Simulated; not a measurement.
## Random alloy of the zinc-blende GaP-GaAs line, x = 0.625 (64 atoms): geometry optimisation

Aim: bring random alloy of the zinc-blende GaP-GaAs line, x = 0.625 (64 atoms) to a nearby minimum of the energy and see what moves.

Main program and level: unnamed code; Kohn-Sham DFT, PBE, PAW (set soft_2), plane waves.

Report form: the programs' logs are mostly left out.

## (1) The starting structure

The cell holds 64 atoms: 32 Ga, 12 P and 20 As. Cell: a = 11.320 Å, b = 11.320 Å, c = 11.320 Å, α = 90.0°, β = 90.0°, γ = 90.0°. It derives from GaP (zinc-blende GaP-GaAs) and GaAs, repeated 2×2×2. Zinc-blende GaP-GaAs: 64 atoms, 20 of 32 P sites given to As at random, cell and internal coordinates interpolated linearly between the end members (Vegard's rule); not relaxed, displaced by a Gaussian of 0.02 Å. Lattice constants are starting values near those of PBE.

Limits known from the start: The host structure and its lattice constant were typed by rule, without a check against the phase diagram. Only the Γ point is sampled in the main run, in a cell whose shortest periodic width is 11 Å.

## (2) Single point at the start

The forces at the start show how far the geometry lies from a minimum of this functional.

input.yaml

```yaml
crystal:
  lattice:
    - [11.32, 0.0, 0.0]
    - [0.0, 11.32, 0.0]
    - [0.0, 0.0, 11.32]
  atoms:
    - { symbol: Ga, position: [0.00287, 0.99892, 0.99907] }
    - { symbol: P, position: [0.1231, 0.12653, 0.12093] }
    - { symbol: Ga, position: [0.00308, 0.24866, 0.25056] }
    - { symbol: As, position: [0.12456, 0.37758, 0.37136] }
    - { symbol: Ga, position: [0.24943, 0.99932, 0.252] }
    - { symbol: As, position: [0.37306, 0.1247, 0.37345] }
    - { symbol: Ga, position: [0.25007, 0.25103, 0.99806] }
    - { symbol: As, position: [0.37702, 0.37659, 0.12589] }
[... 52 atom lines left out ...]
    - { symbol: Ga, position: [0.74775, 0.50055, 0.75089] }
    - { symbol: P, position: [0.87728, 0.6248, 0.87391] }
    - { symbol: Ga, position: [0.75099, 0.75043, 0.5005] }
    - { symbol: As, position: [0.87487, 0.87705, 0.62565] }
kpoints:
  mp_grid: { grid: [1, 1, 1] }
hamiltonian:
  xc: pbe
scf:
  occupations: { method: fermi_dirac, width: 0.025 }
output:
  forces: true
```

Started as:

```
dft run input.yaml --threads 4 --pin off --max-ram 8192MiB --backend cpu --events-out ev --progress --plain --runs-dir out
```

Wall time 20 s (4 threads of Intel Xeon Platinum 8259CL at 2.50GHz (Skylake/Cascade Lake), shared host); peak memory 2.1 GiB.

Numbers from this run:

```
free energy            : -227264.8429 eV
free energy per atom   : -3551.0132 eV/atom
SCF cycles             : 9
r.m.s. force component : 0.335 eV/Å
longest force          : 1.17 eV/Å
Fermi energy           : 7.626 eV
```

The r.m.s. force component of 0.34 eV/Å sets the starting point.

Length of the force by element:

| element | coordination | atoms | mean length of the force (eV/Å) | spread | least | most |
| --- | --- | --- | --- | --- | --- | --- |
| As | all | 20 | 0.425 | 0.213 | 0.123 | 0.971 |
| Ga | all | 32 | 0.643 | 0.275 | 0.0981 | 1.17 |
| P | all | 12 | 0.323 | 0.0987 | 0.181 | 0.492 |

## (3) Cell and atoms relaxed

Cell and atoms are freed together, to release stress as well as forces.

input.yaml: that of step 2 with these lines changed.

```diff
@@ -15 +15,5 @@
   forces: true
+relax:
+  f_tol: 0.04
+  max_steps: 150
+  cell: {}
```

The job ended after 79 s (4 threads; peak memory 2.2 GiB; 4.9 min of CPU time).

The steps of the relaxation:

| step | energy less that of the first step (eV) | largest force component (eV/Å) | pressure (GPa) | volume (Å³) |
| --- | --- | --- | --- | --- |
| 1 | 0.0000 | 0.8760 | 0.14 | 1450.57 |
| 2 | -0.8931 | 0.1958 | -0.06 | 1450.63 |
| 3 | -0.9358 | 0.0149 | -0.02 | 1449.69 |
| 4* | -0.9358 | 0.0148 | -0.02 | 1449.69 |

Relaxation steps marked * repeat the geometry before them on a plane-wave basis chosen anew for their cell, so energy and pressure can jump there.

| cell as run | before | after | change |
| --- | --- | --- | --- |
| a (Å) | 11.320 | 11.318 | -0.0 % |
| b (Å) | 11.320 | 11.316 | -0.0 % |
| c (Å) | 11.320 | 11.318 | -0.0 % |
| α (°) | 90.00 | 89.98 | -0.0 % |
| β (°) | 90.00 | 90.01 | +0.0 % |
| γ (°) | 90.00 | 89.98 | -0.0 % |
| volume (Å³/atom) | 22.67 | 22.65 | -0.1 % |

The atoms that moved most (Å, as changes of fractional coordinates times the final cell):

| atom | dx | dy | dz | length |
| --- | --- | --- | --- | --- |
| Ga51 | 0.047 | 0.094 | 0.010 | 0.106 |
| Ga11 | 0.007 | -0.001 | 0.097 | 0.098 |
| Ga1 | -0.070 | 0.042 | 0.054 | 0.098 |
| Ga13 | 0.062 | -0.047 | -0.057 | 0.097 |
| Ga61 | 0.067 | 0.048 | 0.039 | 0.091 |
| Ga59 | 0.005 | 0.086 | -0.020 | 0.088 |
| Ga7 | -0.081 | -0.025 | 0.024 | 0.088 |
| Ga63 | -0.004 | 0.008 | -0.084 | 0.084 |

The relaxation changed the energy by -14.6 meV/atom, and atoms moved by 0.059 Å r.m.s., 0.11 Å at most.

## (4) Structure statistics after relaxation

Bonds before and after, by the cutoffs listed below:

| pair | bonds before | bonds after | mean before (Å) | mean after (Å) | spread before (Å) | spread after (Å) |
| --- | --- | --- | --- | --- | --- | --- |
| Ga-As | 80 | 80 | 2.451 | 2.475 | 0.028 | 0.008 |
| Ga-P | 48 | 48 | 2.451 | 2.410 | 0.024 | 0.010 |

Density 4.70 g/cm³, 22.65 Å³ an atom.

g(r), total and by pair (bins of 0.2 Å):

| r (Å) | total | Ga-Ga | Ga-As | Ga-P | As-As | As-P | P-P |
| --- | --- | --- | --- | --- | --- | --- | --- |
| 2.30 | 0.35 | 0.00 | 0.00 | 1.86 | 0.00 | 0.00 | 0.00 |
| 2.50 | 5.65 | 0.00 | 11.75 | 10.45 | 0.00 | 0.00 | 0.00 |
| 2.70 | 0.00 | 0.00 | 0.00 | 0.00 | 0.00 | 0.00 | 0.00 |
| 2.90 | 0.00 | 0.00 | 0.00 | 0.00 | 0.00 | 0.00 | 0.00 |
| 3.10 | 0.00 | 0.00 | 0.00 | 0.00 | 0.00 | 0.00 | 0.00 |
| 3.30 | 0.00 | 0.00 | 0.00 | 0.00 | 0.00 | 0.00 | 0.00 |
| 3.50 | 0.00 | 0.00 | 0.00 | 0.00 | 0.00 | 0.00 | 0.00 |
| 3.70 | 0.00 | 0.00 | 0.00 | 0.00 | 0.00 | 0.00 | 0.00 |
| 3.90 | 2.96 | 5.61 | 0.00 | 0.00 | 2.56 | 7.30 | 12.75 |
| 4.10 | 3.80 | 7.88 | 0.00 | 0.00 | 11.05 | 5.95 | 1.49 |
| 4.30 | 0.00 | 0.00 | 0.00 | 0.00 | 0.00 | 0.00 | 0.00 |
| 4.50 | 0.12 | 0.00 | 0.34 | 0.07 | 0.00 | 0.00 | 0.00 |
| 4.70 | 4.77 | 0.00 | 9.40 | 9.76 | 0.00 | 0.00 | 0.00 |
| 4.90 | 0.02 | 0.00 | 0.08 | 0.00 | 0.00 | 0.00 | 0.00 |
| 5.10 | 0.00 | 0.00 | 0.00 | 0.00 | 0.00 | 0.00 | 0.00 |
| 5.30 | 0.00 | 0.00 | 0.00 | 0.00 | 0.00 | 0.00 | 0.00 |
| 5.50 | 0.20 | 0.58 | 0.00 | 0.00 | 0.19 | 0.31 | 0.00 |
| 5.70 | 1.49 | 2.79 | 0.00 | 0.00 | 3.06 | 3.29 | 3.00 |
| 5.90 | 0.00 | 0.00 | 0.00 | 0.00 | 0.00 | 0.00 | 0.00 |
| 6.10 | 2.03 | 0.00 | 3.78 | 4.54 | 0.00 | 0.00 | 0.00 |
| 6.30 | 0.81 | 0.00 | 1.91 | 1.16 | 0.00 | 0.00 | 0.00 |
| 6.50 | 0.00 | 0.00 | 0.00 | 0.00 | 0.00 | 0.00 | 0.00 |
| 6.70 | 0.01 | 0.02 | 0.00 | 0.00 | 0.00 | 0.00 | 0.00 |
| 6.90 | 4.21 | 7.92 | 0.00 | 0.00 | 8.62 | 9.32 | 8.33 |
| 7.10 | 0.29 | 1.07 | 0.00 | 0.00 | 0.12 | 0.10 | 0.00 |
| 7.30 | 2.25 | 0.00 | 4.55 | 4.44 | 0.00 | 0.00 | 0.00 |
| 7.50 | 0.41 | 0.00 | 0.79 | 0.90 | 0.00 | 0.00 | 0.00 |
| 7.70 | 0.00 | 0.00 | 0.00 | 0.00 | 0.00 | 0.00 | 0.00 |

Bonds by pair of elements; cutoffs follow the first minimum of g(r), held within bounds set by covalent radii, and pairs that aren't listed don't count as bonded:

| pair A-B | cutoff (Å) | bonds | mean length (Å) | spread (Å) | shortest (Å) | B about A | A about B |
| --- | --- | --- | --- | --- | --- | --- | --- |
| Ga-As | 2.88 | 80 | 2.48 | 0.008 | 2.46 | 2.5 | 4 |
| Ga-P | 2.83 | 48 | 2.41 | 0.01 | 2.39 | 1.5 | 4 |

How many atoms have how many bonded neighbours:

| element | mean | 4 |
| --- | --- | --- |
| As | 4 | 20 |
| Ga | 4 | 32 |
| P | 4 | 12 |

Bond angles, per cent of each kind in bins of 5°:

| angle (°) | Ga-As-Ga | As-Ga-P | As-Ga-As | Ga-P-Ga | P-Ga-P |
| --- | --- | --- | --- | --- | --- |
| 105–110 | 71.7 | 53.4 | 93.4 | 76.4 | 25.0 |
| 110–115 | 28.3 | 46.6 | 6.6 | 23.6 | 75.0 |

Bond angles (no mean is given where the spread exceeds 20°):

| angle | count | mean (°) | spread (°) |
| --- | --- | --- | --- |
| Ga-As-Ga | 120 | 110 | 1.1 |
| As-Ga-P | 88 | 110 | 1.1 |
| As-Ga-As | 76 | 109 | 1.1 |
| Ga-P-Ga | 72 | 110 | 1.1 |
| P-Ga-P | 28 | 111 | 1 |

Rings of the network by King's shortest-path rule, up to 12 atoms, one path for each pair of neighbours; H, halogens, alkali and alkaline-earth atoms are left out, and the last column divides by all other atoms, bonded or not:

| ring size (atoms) | rings | per network atom |
| --- | --- | --- |
| 6 | 126 | 1.97 |

First main peaks of g(r), for some of the pairs, lie near 4.00 Å (Ga-Ga), 2.48 Å (Ga-As), 2.42 Å (Ga-P), 4.02 Å (As-As), 4.00 Å (As-P) and 3.97 Å (P-P). Counting bonds as in the table, all As atoms have 4, all Ga atoms have 4 and all P atoms have 4 bonded neighbours. The Ga-As-Ga angle averages 110° with a spread of 1.1°. All rings counted have 6 atoms.

## (5) Single point at the relaxed geometry

One more single point at the end of the walk gives the fuller output and checks the residual forces.

input.yaml

```yaml
crystal:
  lattice:
    - [11.31834, 0.00164, -0.00128]
    - [0.00164, 11.31645, 0.00194]
    - [-0.00128, 0.00194, 11.31833]
  atoms:
    - { symbol: Ga, position: [0.99669, 0.00259, 0.00382] }
    - { symbol: P, position: [0.12295, 0.12369, 0.12393] }
    - { symbol: Ga, position: [0.00281, 0.24675, 0.24608] }
    - { symbol: As, position: [0.12392, 0.37632, 0.37282] }
    [... 54 atom lines left out ...]
    - { symbol: Ga, position: [0.50051, 0.7572, 0.7506] }
    - { symbol: P, position: [0.62742, 0.87618, 0.87629] }
    - { symbol: Ga, position: [0.75369, 0.50479, 0.75432] }
    - { symbol: P, position: [0.87624, 0.62669, 0.8774] }
    - { symbol: Ga, position: [0.75064, 0.75117, 0.4931] }
    - { symbol: As, position: [0.8741, 0.87432, 0.62518] }
kpoints:
  mp_grid: { grid: [1, 1, 1] }
hamiltonian:
  xc: pbe
scf:
  occupations: { method: fermi_dirac, width: 0.025 }
output:
  forces: true
  stress: true
  populations: true
  dos:
    method: { smearing: { sigma: 0.08 } }
    de: 0.05
    projected: { site_lists: { As: [As], Ga: [Ga], P: [P] } }
  eigenvalues: true
  write_density: true
  write_potential: true
  volumetric_format: npy
```

Run time: 38 s. Hardware: 4 threads; peak memory 2.2 GiB; 2.3 min of CPU time.

Read from the output:

| Property | Result |
| --- | --- |
| free energy | -227265.7787 eV |
| free energy per atom | -3551.0278 eV/atom |
| SCF cycles | 9 |
| pressure | -0.02052 GPa |
| r.m.s. force component | 0.0048 eV/Å |
| longest force | 0.01944 eV/Å |
| Fermi energy | 7.637 eV |
| gap (highest filled to lowest empty level) | 0.6108 eV |
| spilling of the projection | 0.001734 |

Löwdin charges by element (they lack the spilled electrons, 0.021 e an atom on average):

| element | coordination | atoms | mean charge (e) | spread | least | most |
| --- | --- | --- | --- | --- | --- | --- |
| As | all | 20 | -0.0451 | 0.0014 | -0.0476 | -0.0415 |
| Ga | all | 32 | 0.0819 | 0.0041 | 0.0734 | 0.0913 |
| P | all | 12 | -0.0311 | 0.0016 | -0.0351 | -0.0296 |

States in the cell by windows of 1 eV, zero at the Fermi level; the larger projections on atomic orbitals stand beside the total:

| from (eV) | to (eV) | total | Ga p | As p | P p | Ga s |
| --- | --- | --- | --- | --- | --- | --- |
| -10 | -9 | 1.5 | 0.4 | 0.0 | 0.0 | 0.0 |
| -9 | -8 | 0.0 | 0.0 | 0.0 | 0.0 | 0.0 |
| -8 | -7 | 2.9 | 0.0 | 0.6 | 0.7 | 1.6 |
| -7 | -6 | 23.1 | 1.6 | 6.0 | 4.0 | 11.1 |
| -6 | -5 | 24.0 | 2.3 | 5.9 | 4.0 | 8.7 |
| -5 | -4 | 12.0 | 0.4 | 2.8 | 2.4 | 3.9 |
| -4 | -3 | 48.7 | 17.8 | 17.3 | 11.5 | 1.2 |
| -3 | -2 | 20.4 | 6.5 | 7.3 | 6.4 | 0.0 |
| -2 | -1 | 55.0 | 14.7 | 26.8 | 12.8 | 0.0 |
| -1 | 0 | 6.0 | 0.7 | 3.6 | 1.6 | 0.0 |
| 0 | 1 | 10.0 | 1.9 | 0.5 | 0.4 | 4.1 |
| 1 | 2 | 24.0 | 9.0 | 3.3 | 2.0 | 5.2 |
| 2 | 3 | 32.9 | 10.6 | 5.2 | 3.3 | 6.5 |
| 3 | 4 | 10.9 | 5.9 | 1.3 | 1.0 | 1.0 |
| 4 | 5 | 42.7 | 16.6 | 8.3 | 5.7 | 4.3 |

Between -26 and -10 eV lie 383 more states.

The stored curve holds about 576 of the 776 electrons; the rest, give or take the few that broadening carries across the Fermi level, lie in deeper levels below its range.

The levels nearest the highest filled one (over half full), pooled over k-points and spins:

| level less the highest filled one (eV) | occupation |
| --- | --- |
| -0.962 | 2 |
| -0.954 | 2 |
| -0.930 | 2 |
| -0.0118 | 2 |
| -0.0114 | 2 |
| 0 | 2 |
| 0.611 | 0 |
| 1.05 | 0 |
| 1.06 | 0 |
| 1.07 | 0 |
| 1.07 | 0 |
| 1.49 | 0 |

Valence density in the ac plane at fractional y = 0.122, with atoms of P and As within 0.2 Å of it. It is the smooth field of the valence electrons, not physical close to the nuclei.

Ten steps, logarithmic in the rise over the least value, from '0' (0 e/Å³) to '9' (24 e/Å³), each cell a mean:
```
00000000011221110000000001122111
00000000113564210000000011222221
00000000125997310000000012210221
00000000124786310000000012222221
00000000012332110000000001222211
00000000001111100000000000111100
01122111000000000112211100000000
11356421000000001135642100000000
12599731000000001259973100000000
12478631000000001247863100000000
01233211000000000123332100000000
00111110000000000011111000000000
00000000011111100000000001111111
00000000113564210000000011355421
00000000125897310000000012589731
00000000124886310000000012489731
00000000112332210000000001234321
00000000011111100000000000111110
01111111000000000111111000000000
11222221000000001122222100000000
12211221000000001221122100000000
12221221000000001222122100000000
11222211000000000122222100000000
01111110000000000011111000000000
```
Columns run along a (11.3 Å), rows up along c (11.3 Å). Atoms in or near the plane, at fractional coordinates: P at (0.12, 0.12), As at (0.38, 0.37), As at (0.12, 0.63), As at (0.38, 0.88), P at (0.63, 0.12), As at (0.88, 0.37), As at (0.63, 0.63), P at (0.88, 0.88).

Electrostatic potential energy in the ac plane at fractional y = 0.122, with atoms of P and As within 0.2 Å of it. With pseudopotentials it is smooth inside the atoms' cores, unlike the true potential.

Values in eV, 13 rows by 16 columns, each cell a mean:
```
  9  10  10  10   8  -1  -2   5   9  10  10  10   8  -4  -9   6
 10  11  11  10   3   1   7  -2  10  11  11  10   5 -28 -32  -3
  9  10  10  10   8  -1  -2   6  10  10  10   9   8  -2  -6   7
  8   3   2   7   9  10  10  10   8   3   2   7   9  10  10  10
  4   0   5  -1  10  11  11  10   4   0   5  -1  10  11  11  10
  6  -2  -2   3  10  11  11  10   7  -3  -2   3  10  11  11  10
  9   9   9   9   9   7   7   9   9   9   9   9   9   7   7   9
 10  11  11  10   5  -2   0   1  10  11  11  10   5  -2   0   1
 10  11  11  10   5  -2   1   0  10  11  11  10   5  -2   2   0
  9   9   9   9   8   6   6   8   9   9   9   9   9   6   5   8
  7 -12 -15   4  10  11  11  10   7 -10 -17   4  10  10  11  10
  4 -27 -31  -1  10  11  11  10   6 -26 -32  -3  10  11  11  10
  8   3   1   8   9  10  10   9   8   3   1   7   9  10  10   9
```
Columns run along a (11.3 Å; values clipped at the 3rd and 97th percentile), rows up along c (11.3 Å). Atoms in or near the plane, at fractional coordinates: P at (0.12, 0.12), As at (0.38, 0.37), As at (0.12, 0.63), As at (0.38, 0.88), P at (0.63, 0.12), As at (0.88, 0.37), As at (0.63, 0.63), P at (0.88, 0.88).

Mean Löwdin charges: As -0.05, Ga +0.08, P -0.03 e. Charges this small depend on the projection, at times even in sign.

The surroundings of As24, picked at random, nearest first, numbered as they follow in the input and with coordinates relative to it.

| atom | x | y | z | distance (Å) | bonds | Löwdin charge (e) |
| --- | --- | --- | --- | --- | --- | --- |
| As24 | 0.00 | 0.00 | 0.00 | 0.00 | 4 | -0.05 |
| Ga51 | 1.45 | -1.38 | 1.43 | 2.47 | 4 | 0.07 |
| Ga23 | -1.45 | -1.45 | -1.38 | 2.47 | 4 | 0.08 |
| Ga5 | -1.49 | 1.40 | 1.39 | 2.47 | 4 | 0.08 |
| Ga33 | 1.48 | 1.39 | -1.42 | 2.48 | 4 | 0.08 |
| As6 | 0.00 | 2.78 | 2.80 | 3.95 | 4 | -0.04 |
| As22 | -0.01 | -2.81 | 2.81 | 3.97 | 4 | -0.04 |
| As14 | 0.00 | 2.80 | -2.82 | 3.98 | 4 | -0.05 |
| P34 | 2.86 | 2.78 | -0.02 | 3.98 | 4 | -0.03 |
| P20 | -2.84 | -0.02 | 2.79 | 3.99 | 4 | -0.03 |
| P52 | 2.84 | -0.01 | 2.80 | 3.99 | 4 | -0.03 |
| P2 | -2.85 | 2.80 | -0.02 | 4.00 | 4 | -0.03 |
| As30 | -0.01 | -2.83 | -2.84 | 4.01 | 4 | -0.05 |
| As28 | -2.85 | -0.01 | -2.82 | 4.01 | 4 | -0.05 |
| As50 | 2.87 | -2.81 | -0.02 | 4.01 | 4 | -0.05 |
| P60 | 2.86 | 0.00 | -2.83 | 4.02 | 4 | -0.03 |
| P18 | -2.87 | -2.82 | -0.01 | 4.02 | 4 | -0.03 |

The column of bonds counts only the pairs Ga-As within 2.88 Å, Ga-P within 2.83 Å; other neighbours, such as metal atoms beside each other in a compound, aren't counted, and periodic images can show an atom twice.

## (6) K-mesh 2×2×2

A denser mesh tests the sampling of the Brillouin zone.

input.yaml: that of step 5 with these lines changed.

```diff
@@ -8,3 +8,3 @@
 kpoints:
-  mp_grid: { grid: [1, 1, 1] }
+  mp_grid: { grid: [2, 2, 2] }
 hamiltonian:
@@ -22,4 +22 @@
   eigenvalues: true
-  write_density: true
-  write_potential: true
-  volumetric_format: npy
```

Elapsed: 5.9 min, on 4 threads; peak memory 6.2 GiB.

The program notes that it cut back its work space to fit the memory limit.

Geometry and reference: those of the single point at the relaxed geometry.

Forces differ from those of the single point at the relaxed geometry by 11 meV/Å r.m.s.; the energy by -87 meV/atom, the pressure by -0.20 GPa and the gap by +0.015 eV. It took 5.9 min and 8 cycles; the reference's time can't be set against it, since the two runs asked for unlike analyses.

[end of part 1 of 2]

[Logs are printed without paths, hosts, clocks, repeated set-up lines and the standing remarks that a program may print on its own settings, such as how far it seeks lower states.]

[Hosts, paths, dates, database ids (printed as entryN), source tags and the programs' standing remarks are cut or masked in the printed files.]
